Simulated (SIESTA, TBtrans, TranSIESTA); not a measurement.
# Green-function transport: CO in line between two Cu chains (relaxed at zero bias, lead layers held), part 3 of 4

Aim: the current through CO in line between two Cu chains (relaxed at zero bias, lead layers held) as the bias grows, with the potential solved under bias. The current runs along the third cell vector; the first and last atoms are layers of the leads.

SIESTA 5.4.2, TranSIESTA 5.4.2 and TBtrans 5.4.2; PBEsol, numerical atomic orbitals (DZP), PseudoDojo norm-conserving files converted to PSML; Green functions with half-infinite leads (the session's first sound run).

So far, transmission at the Fermi level: step 5 (T(E) at 0 V, case first run) 0.0289. Also open channels of the lead: step 5 1.000.

In doubt: a PseudoDojo file used here is known to give poor structures and forces, which bears on pressures, cells, forces and phonons.

## 6. Self-consistent junction under bias, bias -0.3 V

This step: PBEsol, numerical atomic orbitals (DZP), PseudoDojo norm-conserving files converted to PSML; open system by non-equilibrium Green functions (TranSIESTA 5.4.2).

The lower lead's level is set to -0.15 eV and the upper one's to +0.15 eV. The run starts from the density of the voltage before, since a large jump in bias often fails to converge.

DEV.fdf reads:

```
SystemLabel DEV
NumberOfAtoms 14
NumberOfSpecies 3
%block ChemicalSpeciesLabel
  1 29 Cu
  2 6 C
  3 8 O
%endblock ChemicalSpeciesLabel
LatticeConstant 1.0 Ang
%block LatticeVectors
  9.000000 0.000000 0.000000
  0.000000 9.000000 0.000000
  0.000000 0.000000 29.812900
%endblock LatticeVectors
AtomicCoordinatesFormat Ang
%block AtomicCoordinatesAndAtomicSpecies
  4.500000 4.500000 1.150000 1
  4.500000 4.500000 3.450000 1
  4.500000 4.500000 5.750000 1
  4.500000 4.500000 8.050000 1
  4.500000 4.500000 10.277214 1
  4.500000 4.500000 12.483426 1
  4.500000 4.500000 14.258934 2
  4.500000 4.500000 15.447326 3
  4.500000 4.500000 17.339666 1
  4.500000 4.500000 19.535959 1
  4.500000 4.500000 21.762900 1
  4.500000 4.500000 24.062900 1
  4.500000 4.500000 26.362900 1
  4.500000 4.500000 28.662900 1
%endblock AtomicCoordinatesAndAtomicSpecies
XC.Functional GGA
XC.Authors PBEsol
PAO.BasisSize DZP
PAO.EnergyShift 0.01 Ry
PAO.SplitNorm 0.15
Mesh.Cutoff 300 Ry
ElectronicTemperature 300 K
Spin non-polarized
MaxSCFIterations 120
SCF.MustConverge true
SCF.DM.Tolerance 0.002
SCF.H.Tolerance 0.03 eV
TS.SCF.DM.Tolerance 0.0001
TS.SCF.H.Tolerance 3.675e-04 Ry
SCF.Mixer.Method Pulay
SCF.Mixer.Weight 0.1
SCF.Mixer.History 4
WriteMullikenPop 1
%block kgrid.MonkhorstPack
  1 0 0 0.0
  0 1 0 0.0
  0 0 6 0.0
%endblock kgrid.MonkhorstPack
%block TS.Elecs
  Left
  Right
%endblock TS.Elecs
%block TS.Elec.Left
  HS ELEC.TSHS
  DM-init bulk
  chemical-potential Left
  semi-inf-direction -A3
  electrode-position 1
  bulk true
  Eta 0.0001 eV
  Out-of-core true
  tbt.Out-of-core false
%endblock TS.Elec.Left
%block TS.Elec.Right
  HS ELEC.TSHS
  DM-init bulk
  chemical-potential Right
  semi-inf-direction +A3
  electrode-position end -1
  bulk true
  Eta 0.0001 eV
  Out-of-core true
  tbt.Out-of-core false
%endblock TS.Elec.Right
%block TS.ChemPots
  Left
  Right
%endblock TS.ChemPots
%block TS.ChemPot.Left
  mu V/2
  contour.eq
    begin
      C-Left
      T-Left
    end
%endblock TS.ChemPot.Left
%block TS.Contour.C-Left
  part circle
  from -130.0 eV + V/2 to -10 kT + V/2
  points 40
  method g-legendre
%endblock TS.Contour.C-Left
%block TS.Contour.T-Left
  part tail
  from prev to inf
  points 10
  method g-fermi
%endblock TS.Contour.T-Left
%block TS.ChemPot.Right
  mu -V/2
  contour.eq
    begin
      C-Right
      T-Right
    end
%endblock TS.ChemPot.Right
%block TS.Contour.C-Right
  part circle
  from -130.0 eV - V/2 to -10 kT - V/2
  points 40
  method g-legendre
%endblock TS.Contour.C-Right
%block TS.Contour.T-Right
  part tail
  from prev to inf
  points 10
  method g-fermi
%endblock TS.Contour.T-Right
TS.Elecs.Neglect.Principal true
TS.Contours.Eq.Pole 2.5 eV
%block TS.Contours.nEq
  neq
%endblock TS.Contours.nEq
%block TS.Contour.nEq.neq
  part line
  from -|V|/2 - 5 kT to |V|/2 + 5 kT
  delta 0.02 eV
  method mid-rule
%endblock TS.Contour.nEq.neq
SaveElectrostaticPotential true
DM.UseSaveDM true
SolutionMethod transiesta
TS.Voltage -0.3 eV
TS.SCF.dQ.Converge false
TS.Contours.nEq.Eta 0.005 eV
```

Run with:

```sh
OMP_NUM_THREADS=1 mpirun -n 4 siesta DEV.fdf > main.scf-0.3.out
```

What it wrote:

```text
[set-up: chosen lines alone; mixer, timer, moment and ruler lines and repeats of a warning are left out throughout]
                           *  WELCOME TO SIESTA  *
reinit: Reading from file DEV.fdf
reinit: System Label: DEV
Semicore shell(s) with  8 electrons included in the valence for Cu
# WARNING: This information might be incomplete!
siesta: System type = chain
initatomlists: Number of atoms, orbitals, and projectors:     14   254   237
redata: Spin configuration                          = none
redata: Mesh Cutoff                                 =   300.0000 Ry
redata: Max. number of SCF Iter                     =      120
Total number of electrons:   238.000000
siesta: k-grid: Number of k-points = 4
ts: Voltage                                         =   -0.3000 Volts
ts: Electronic temperature                          =  300.000000 K
ts: Solution method                                 =    BTD
ts:           >> Electrodes <<
ts: >> Left
ts:   Semi-infinite direction for electrode         = negative wrt. E3
ts:   Chemical shift                                =   -0.150000 eV
ts:   Electronic temperature                        =  300.000000 K
ts:   Bulk H, S in electrode region                 =    T
ts: >> Right
ts:   Semi-infinite direction for electrode         = positive wrt. E3
ts:   Chemical shift                                =    0.150000 eV
ts:   Electronic temperature                        =  300.000000 K
ts:   Bulk H, S in electrode region                 =    T
ts:            >> Residual contour <<
ts:    Number of poles                              =   16
ts:    Number of poles                              =   16
ts:          >> Equilibrium contour <<
ts:         >> non-Equilibrium contour <<
 Left principal cell is perfect!
 Right principal cell is perfect!
Attempting to read DM, EDM from TSDE file... Succeeded...
                     *  WELCOME TO TRANSIESTA  *
InitMesh: MESH = 96 x 96 x 320 = 2949120
InitMesh: Mesh cutoff (required, used) =   300.000   314.456 Ry
[...]
transiesta: Charge distribution, target =    238.00000
Total charge                  [Q]  :    238.03229
Device                        [D]  :     85.67480
Left                          [E1] :    75.54607
Left                 / device [C1] :     0.39718
Right                         [E2] :    75.54607
Right                / device [C2] :     0.41424
Other                         [O]  :      0.45393
Excess charge                [dQ]  :  3.22870E-02
ts-q:         D        E1        C1        E2        C2         dQ
ts-q:    85.700    75.546     0.392    75.546     0.419  0.580E-01
[...]
iscf     Eharris(eV)        E_KS(eV)     FreeEng(eV)     dDmax    Ef(eV) dHmax(eV)
ts-scf:    1   -74147.032237   -74147.156191   -74147.156191  0.045294 -4.094444  1.460399
ts-q:    85.639    75.546     0.396    75.546     0.416 -0.265E-02
ts-scf:    2   -74146.562512   -74146.939553   -74146.939553  0.034834 -4.094444  1.352780
ts-q:    85.690    75.546     0.396    75.546     0.415  0.471E-01
ts-scf:    3   -74147.461184   -74147.218718   -74147.218718  0.022076 -4.094444  0.267083
ts-q:    85.679    75.546     0.397    75.546     0.414  0.358E-01
ts-scf:    4   -74147.101612   -74147.161217   -74147.161217  0.004016 -4.094444  0.078104
ts-q:    85.672    75.546     0.399    75.546     0.413  0.291E-01
ts-scf:    5   -74147.133813   -74147.148106   -74147.148106  0.005369 -4.094444  0.088441
ts-q:    85.676    75.546     0.399    75.546     0.413  0.329E-01
ts-scf:    6   -74147.207457   -74147.177548   -74147.177548  0.000857 -4.094444  0.011128
ts-q:    85.675    75.546     0.399    75.546     0.413  0.329E-01
ts-scf:    7   -74147.186935   -74147.182235   -74147.182235  0.000650 -4.094444  0.007127
ts-q:    85.675    75.546     0.398    75.546     0.413  0.332E-01
ts-scf:    8   -74147.195593   -74147.188901   -74147.188901  0.000674 -4.094444  0.002036
ts-q:    85.675    75.546     0.398    75.546     0.413  0.332E-01
ts-scf:    9   -74147.189594   -74147.189246   -74147.189246  0.000065 -4.094444  0.001405
SCF Convergence by DM+H criterion
max |DM_out - DM_in|         :     0.0000645585
max |H_out - H_in|      (eV) :     0.0014052553
     Q(TS) - Q(dev)          :     0.0332085185
SCF cycle converged after 9 iterations
[...]
siesta: E_KS(eV) =           -62420.3918
[...]
Max    2.528278    constrained
[...]
Max    2.528278    constrained
[...]
transiesta: Charge distribution, target =    238.00000
Total charge                  [Q]  :    238.03321
Device                        [D]  :     85.67550
Left                          [E1] :    75.54607
Left                 / device [C1] :     0.39845
Right                         [E2] :    75.54607
Right                / device [C2] :     0.41319
Other                         [O]  :      0.45393
Excess charge                [dQ]  :  3.32085E-02
[...]
siesta: Final energy (eV):
siesta:  Band Struct. =   -8788.445722
siesta:       Kinetic =   28946.701041
siesta:       Hartree =   53202.652402
siesta:         Edftu =       0.000000
siesta:       Eso     =       0.000000
siesta:    Ext. field =       0.000000
siesta:         Exch. =   -7291.678238
siesta:         Corr. =    -417.414783
siesta:     Bulk bias =       0.000000
siesta:   Exch.-corr. =   -7709.093021
siesta:  Ion-electron = -136126.948638
siesta:       Ion-ion =    -733.703549
siesta:       Ekinion =       0.000000
siesta: D3 dispersion =       0.000000
siesta:         Total =  -62420.391764
ts:         E-dN  =       6.083475
ts:     Band Stru =   -3078.606377
ts:       Kinetic =    9900.264071
ts:      Ion-elec = -128807.309149
ts:         Total =  -74147.189246
siesta:         Fermi =      -4.094444
siesta: Atomic forces (eV/Ang):
siesta:      1    0.000000    0.000000    0.093086
siesta:      2   -0.000000   -0.000000   -0.025247
siesta:      3    0.000000    0.000000    0.481985
siesta:      4    0.000000   -0.000000    1.350649
siesta:      5   -0.000000   -0.000000   -2.528278
siesta:      6   -0.000000   -0.000000    0.067778
siesta:      7   -0.000000   -0.000000   -0.052452
siesta:      8    0.000000   -0.000000    0.072631
siesta:      9    0.000000   -0.000000   -0.015925
siesta:     10    0.000000   -0.000000    2.384941
siesta:     11    0.000000    0.000000   -1.245918
siesta:     12   -0.000000   -0.000000   -0.621299
siesta:     13    0.000000    0.000000    0.022302
siesta:     14   -0.000000    0.000000    0.120055
siesta: ----------------------------------------
siesta:    Tot    0.000000   -0.000000    0.104309
[...]
WARNING: BASIS_ENTHALPY and BASIS_HARRIS_ENTHALPY files are deprecated. They will be removed in future releases.
[...]
Mulliken Atomic Populations:
Atom #   charge [q] valence [e]  Species
     1    -0.000000   19.000000  Cu
     2     0.000000   19.000000  Cu
     3    -0.005637   19.005637  Cu
     4     0.033379   18.966621  Cu
     5    -0.011301   19.011301  Cu
     6    -0.072564   19.072564  Cu
     7    -0.188313    4.188313  C
     8     0.214627    5.785373  O
     9     0.071267   18.928733  Cu
    10    -0.095036   19.095036  Cu
    11     0.026794   18.973206  Cu
    12    -0.006425   19.006425  Cu
    13    -0.000000   19.000000  Cu
    14     0.000000   19.000000  Cu
--------------------
 Total    -0.033209
[...]
dhscf: Vacuum level (max, mean) =    0.286065   -0.000271 eV
[...]
Job completed
Job completed
```

The job ended after 11 s (4 MPI ranks of Arm Neoverse V1, shared host; peak memory 1 GiB).

Numbers from this step:

| Item | Value |
| --- | --- |
| excess charge of the open region | 0.0332 e |

Electrostatic, mean over the points within 1.5 Å of the atoms' projections. Table of potential energy less that at 0 V, bias -0.3 V by z:

| z (Å) | potential energy less that at 0 V, bias -0.3 V (eV) |
| --- | --- |
| 0 | -0.150 |
| 1 | -0.147 |
| 2 | -0.143 |
| 3 | -0.140 |
| 4 | -0.136 |
| 5 | -0.134 |
| 6 | -0.132 |
| 7 | -0.133 |
| 8 | -0.139 |
| 9 | -0.129 |
| 10 | -0.101 |
| 11 | -0.135 |
| 12 | -0.100 |
| 13 | -0.0389 |
| 14 | -0.00798 |
| 15 | 0.0153 |
| 16 | 0.0449 |
| 17 | 0.0735 |
| 18 | 0.124 |
| 19 | 0.142 |
| 20 | 0.123 |
| 21 | 0.141 |
| 22 | 0.141 |
| 23 | 0.136 |
| 24 | 0.135 |
| 25 | 0.137 |
| 26 | 0.139 |
| 27 | 0.142 |
| 28 | 0.145 |
| 29 | 0.148 |

The open region is not held to a fixed charge; it ends 0.033 electron over neutrality, which can shift levels.

## 7. Transmission and current under bias, bias -0.3 V

This step: PBEsol, numerical atomic orbitals (DZP), PseudoDojo norm-conserving files converted to PSML; open system by non-equilibrium Green functions (TBtrans 5.4.2).

The transmission is formed anew from the Hamiltonian under bias, and the current is its integral weighted by the difference of the leads' Fermi functions.

TBT.fdf reads:

```
TS.Voltage -0.3 eV
%block TBT.k
  1 0 0 0.0
  0 1 0 0.0
  0 0 1 0.0
%endblock TBT.k
%block TBT.Contour.line
  from -2.0125 eV to 2.0125 eV
  delta 0.025 eV
  method mid-rule
%endblock TBT.Contour.line
TBT.T.Bulk true
TBT.DOS.Gf true
TBT.T.Eig 3
TBT.Elecs.Eta 0.0001 eV
TBT.DOS.A true
TBT.Current.Orb true
%include DEV.fdf
```

Run with:

```sh
OMP_NUM_THREADS=1 mpirun -n 4 tbtrans TBT.fdf > main.tbt-0.3.out
```

What it wrote:

```text
[set-up: chosen lines alone; mixer, timer, moment and ruler lines and repeats of a warning are left out throughout]
                           *  WELCOME TO TBtrans  *
reinit: Reading from file TBT.fdf
reinit: System Label: DEV
tbt: Number of transport k-points = 1
tbt: Electronic temperature (reference)             =  300.0000 K
tbt: Voltage                                        =   -0.3000 Volts
tbt:           >> Electrodes <<
tbt: >> Left
tbt:   Chemical shift                               =   -0.150000 eV
tbt:   Electronic temperature                       =  300.000000 K
tbt:   Electrode self-energy imaginary Eta          =  0.1000E-03 eV
tbt: >> Right
tbt:   Chemical shift                               =    0.150000 eV
tbt:   Electronic temperature                       =  300.000000 K
tbt:   Electrode self-energy imaginary Eta          =  0.1000E-03 eV
ts:              >> TBtrans contour <<
 Left principal cell is perfect!
 Right principal cell is perfect!
Region (6): [A]-device
  [ 5 -- 10 ]
  [ 1 -- 4 ]
  [ 5 -- 6 ]
  [ 11 -- 14 ]
  [ 9 -- 10 ]
Region (3): [TRI] device region
tbt: [memory] sum of electrode and sparse: 1.022 MB
tbt: Estimated file size of DEV.TBT.nc: 4.893 MB
[...]
Currents (ensure entire Fermi function window):
Left -> Right, V [V] / I [A]: -.300000     V / -.305921E-06 A
Left -> Right, V [V] / P [W]: -.300000     V / -.420690E-07 W
```

It took 2.7 s on 4 MPI ranks; peak memory 0.19 GiB.

This step gave:

```yaml
transmission_at_the_fermi_level: 0.02163
current: -6.12e-7 A, both spins
```

One spin; bias -0.3 V. The transmission by energy, zero at the mean Fermi level:

energy (eV), transmission and a bar:
```
   -2.000      0.002 
   -1.900      0.005 #
   -1.800      0.008 #
   -1.700      0.011 ##
   -1.600      0.013 ##
   -1.500      0.012 ##
   -1.400      0.114 #######################
   -1.300      0.118 ########################
   -1.200      0.111 ######################
   -1.100      0.113 #######################
   -1.000      0.126 #########################
   -0.900      0.132 ##########################
   -0.800      0.131 ##########################
   -0.700      0.133 ###########################
   -0.600      0.138 ############################
   -0.500      0.144 #############################
   -0.400      0.149 ##############################
   -0.375      0.149 ##############################
   -0.300      0.145 #############################
   -0.200      0.103 #####################
   -0.100      0.022 ####
    0.000      0.022 ####
    0.075      0.034 ######
    0.100      0.029 #####
    0.200      0.022 ####
    0.300      0.019 ###
    0.400      0.018 ###
    0.500      0.017 ###
    0.600      0.016 ###
    0.700      0.016 ###
    0.800      0.016 ###
    0.900      0.016 ###
    1.000      0.016 ###
    1.100      0.016 ###
    1.200      0.017 ###
    1.300      0.017 ###
    1.400      0.017 ###
    1.500      0.018 ###
    1.600      0.018 ###
    1.700      0.019 ###
    1.800      0.019 ###
    1.900      0.019 ####
    2.000      0.020 ####
```

The current is -0.612 μA for both spins, so I/V is 0.0263 G0. TBtrans prints one spin, half of that. By hand: Landauer's sum over the window from -0.15 to 0.15 eV: T at five even points is 0.0226, 0.0216, 0.0216, 0.0337, 0.0243, Simpson's rule gives a mean of 0.0259, and I ≈ 77.48 µS × 0.0259 × -0.3 V = -0.602 μA, with sharp Fermi edges.

## 8. The open system under bias, bias -0.6 V

This step: PBEsol, numerical atomic orbitals (DZP), PseudoDojo norm-conserving files converted to PSML; open system by non-equilibrium Green functions (TranSIESTA 5.4.2).

The bias moves on to -0.6 V from the last converged density.

DEV.fdf: that of step 6 with these lines changed.

```diff
@@ -138,3 +138,3 @@
 SolutionMethod transiesta
-TS.Voltage -0.3 eV
+TS.Voltage -0.6 eV
 TS.SCF.dQ.Converge false
```

Run with:

```sh
OMP_NUM_THREADS=1 mpirun -n 4 siesta DEV.fdf > main.scf-0.6.out
```

What it wrote:

```text
[...]
initatomlists: Number of atoms, orbitals, and projectors:     14   254   237
siesta: k-grid: Number of k-points = 4
ts: Voltage                                         =   -0.6000 Volts
Attempting to read DM, EDM from TSDE file... Succeeded...
InitMesh: MESH = 96 x 96 x 320 = 2949120
[...]
iscf     Eharris(eV)        E_KS(eV)     FreeEng(eV)     dDmax    Ef(eV) dHmax(eV)
[...]
ts-scf:    7   -74147.151939   -74147.143709   -74147.143709  0.000700 -4.094444  0.007766
ts-q:    85.676    75.546     0.400    75.546     0.412  0.346E-01
[...]
ts-q:    85.676    75.546     0.400    75.546     0.412  0.346E-01
ts-scf:   10   -74147.148989   -74147.149337   -74147.149337  0.000060 -4.094444  0.001462
[...]
SCF Convergence by DM+H criterion
max |DM_out - DM_in|         :     0.0000602091
max |H_out - H_in|      (eV) :     0.0014623702
     Q(TS) - Q(dev)          :     0.0346264104
SCF cycle converged after 10 iterations
Total charge                  [Q]  :    238.03463
Excess charge                [dQ]  :  3.46264E-02
siesta:         Total =  -62420.351856
siesta:         Fermi =      -4.094444
dhscf: Vacuum level (max, mean) =    0.415496    0.004921 eV
Job completed
```

Elapsed: 12 s, on 4 MPI ranks; peak memory 1 GiB.

Electrostatic, mean over the points within 1.5 Å of the atoms' projections. The potential energy less that at 0 V, bias -0.6 V by z:

| z (Å) | potential energy less that at 0 V, bias -0.6 V (eV) |
| --- | --- |
| 0 | -0.300 |
| 1 | -0.293 |
| 2 | -0.286 |
| 3 | -0.279 |
| 4 | -0.272 |
| 5 | -0.267 |
| 6 | -0.263 |
| 7 | -0.266 |
| 8 | -0.277 |
| 9 | -0.256 |
| 10 | -0.208 |
| 11 | -0.279 |
| 12 | -0.196 |
| 13 | -0.0630 |
| 14 | 0.00548 |
| 15 | 0.0489 |
| 16 | 0.103 |
| 17 | 0.152 |
| 18 | 0.249 |
| 19 | 0.278 |
| 20 | 0.242 |
| 21 | 0.282 |
| 22 | 0.284 |
| 23 | 0.273 |
| 24 | 0.271 |
| 25 | 0.273 |
| 26 | 0.278 |
| 27 | 0.284 |
| 28 | 0.290 |
| 29 | 0.296 |

The open region is not held to a fixed charge; it ends 0.035 electron over neutrality, which can shift levels.

## 9. Transmission and current under bias, bias -0.6 V

This step: PBEsol, numerical atomic orbitals (DZP), PseudoDojo norm-conserving files converted to PSML; open system by non-equilibrium Green functions (TBtrans 5.4.2).

TBT.fdf: that of step 7 with these lines changed.

```diff
@@ -1,2 +1,2 @@
-TS.Voltage -0.3 eV
+TS.Voltage -0.6 eV
 %block TBT.k
```

Run with:

```sh
OMP_NUM_THREADS=1 mpirun -n 4 tbtrans TBT.fdf > main.tbt-0.6.out
```

What it wrote:

```text
[set-up: chosen lines alone; mixer, timer, moment and ruler lines and repeats of a warning are left out throughout]
                           *  WELCOME TO TBtrans  *
reinit: Reading from file TBT.fdf
reinit: System Label: DEV
tbt: Number of transport k-points = 1
tbt: Electronic temperature (reference)             =  300.0000 K
tbt: Voltage                                        =   -0.6000 Volts
tbt:           >> Electrodes <<
tbt: >> Left
tbt:   Chemical shift                               =   -0.300000 eV
tbt:   Electronic temperature                       =  300.000000 K
[...]
tbt:   Chemical shift                               =    0.300000 eV
tbt:   Electronic temperature                       =  300.000000 K
tbt:   Electrode self-energy imaginary Eta          =  0.1000E-03 eV
ts:              >> TBtrans contour <<
 Left principal cell is perfect!
 Right principal cell is perfect!
Region (6): [A]-device
  [ 5 -- 10 ]
  [ 1 -- 4 ]
  [ 5 -- 6 ]
  [ 11 -- 14 ]
  [ 9 -- 10 ]
Region (3): [TRI] device region
tbt: [memory] sum of electrode and sparse: 1.022 MB
tbt: Estimated file size of DEV.TBT.nc: 4.893 MB
[...]
Currents (ensure entire Fermi function window):
Left -> Right, V [V] / I [A]: -.600000     V / -.512822E-06 A
Left -> Right, V [V] / P [W]: -.600000     V / -.144777E-06 W
```

Wall time 2.7 s (4 MPI ranks); peak memory 0.19 GiB.

One spin; bias -0.6 V. Table of transmission by energy, zero at the mean Fermi level:

| energy (eV) | transmission |
| --- | --- |
| -2.000 | 0.00326 |
| -1.800 | 0.0102 |
| -1.600 | 0.0180 |
| -1.425 | 0.0325 |
| -1.400 | 0.0300 |
| -1.200 | 0.124 |
| -1.000 | 0.123 |
| -0.825 | 0.146 |
| -0.800 | 0.146 |
| -0.600 | 0.144 |
| -0.400 | 0.124 |
| -0.200 | 0.0216 |
| 0.000 | 0.0191 |
| 0.200 | 0.0227 |
| 0.400 | 0.0188 |
| 0.600 | 0.0166 |
| 0.800 | 0.0161 |
| 1.000 | 0.0162 |
| 1.200 | 0.0166 |
| 1.400 | 0.0173 |
| 1.600 | 0.0181 |
| 1.800 | 0.0190 |
| 2.000 | 0.0198 |

The current is -1.03 μA for both spins, so I/V is 0.0221 G0. TBtrans prints one spin, half of that.

(Part 3 of 4 ends here.)

[Logs are printed without paths, hosts, clocks, repeated set-up lines and the standing remarks that a program may print on its own settings, such as how far it seeks lower states.]

[Hosts, paths, dates, database ids (printed as entryN), source tags and the programs' standing remarks are cut or masked in the printed files.]

[The hand estimate by Mott's formula is printed only where it lies within 25 % of the full integral.]
